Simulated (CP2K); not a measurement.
Two runs for the N K edge of cyanocyclopropane. Run A: CP2K XAS_TDP, all-electron GAPW, PBEh(45%), aug-cc-pVDZ, TDA, no relativity. Run B differs in one setting.

First lines with a strength over 0.0015. A:

| atom | energy (eV) | states | strength, one atom |
| --- | --- | --- | --- |
| N1 (bonded to C) | 395.53 | 1 | 0.0550 |
|  | 395.87 | 1 | 0.0521 |
|  | 400.66 | 1 | 0.0042 |
|  | 401.53 | 1 | 0.0054 |
|  | 402.06 | 1 | 0.0024 |

B:

| atom | energy (eV) | states | strength, one atom |
| --- | --- | --- | --- |
| N1 (bonded to C) | 395.59 | 1 | 0.0543 |
|  | 395.93 | 1 | 0.0513 |
|  | 401.18 | 1 | 0.0091 |
|  | 403.18 | 1 | 0.0022 |
|  | 405.36 | 1 | 0.0022 |

Q: Which was it: GW2X switched on, scalar relativity switched on, the functional, the basis?

The basis (basis from aug-cc-pVDZ to 6-31G*; the lines alone don't name the new value). A basis moves diffuse and continuum lines far more than the leading valence line. Against PBEh(45%) in aug-cc-pVDZ, the leading line moves by +0.06 eV, to 395.59 eV.

Run times and hardware (CP2K, PBEh(45%), all-electron, C4H5N, 10 atoms), all on 2 threads of Arm Neoverse V1, shared host:

| run | basis | wall time |
| --- | --- | --- |
| core-level spectrum | aug-cc-pVDZ | 65 s |
| core-level spectrum (altered settings) | 6-31G* | 38 s |

[Hosts, paths, dates, database ids (printed as entryN), source tags and the programs' standing remarks are cut or masked in the printed files.]
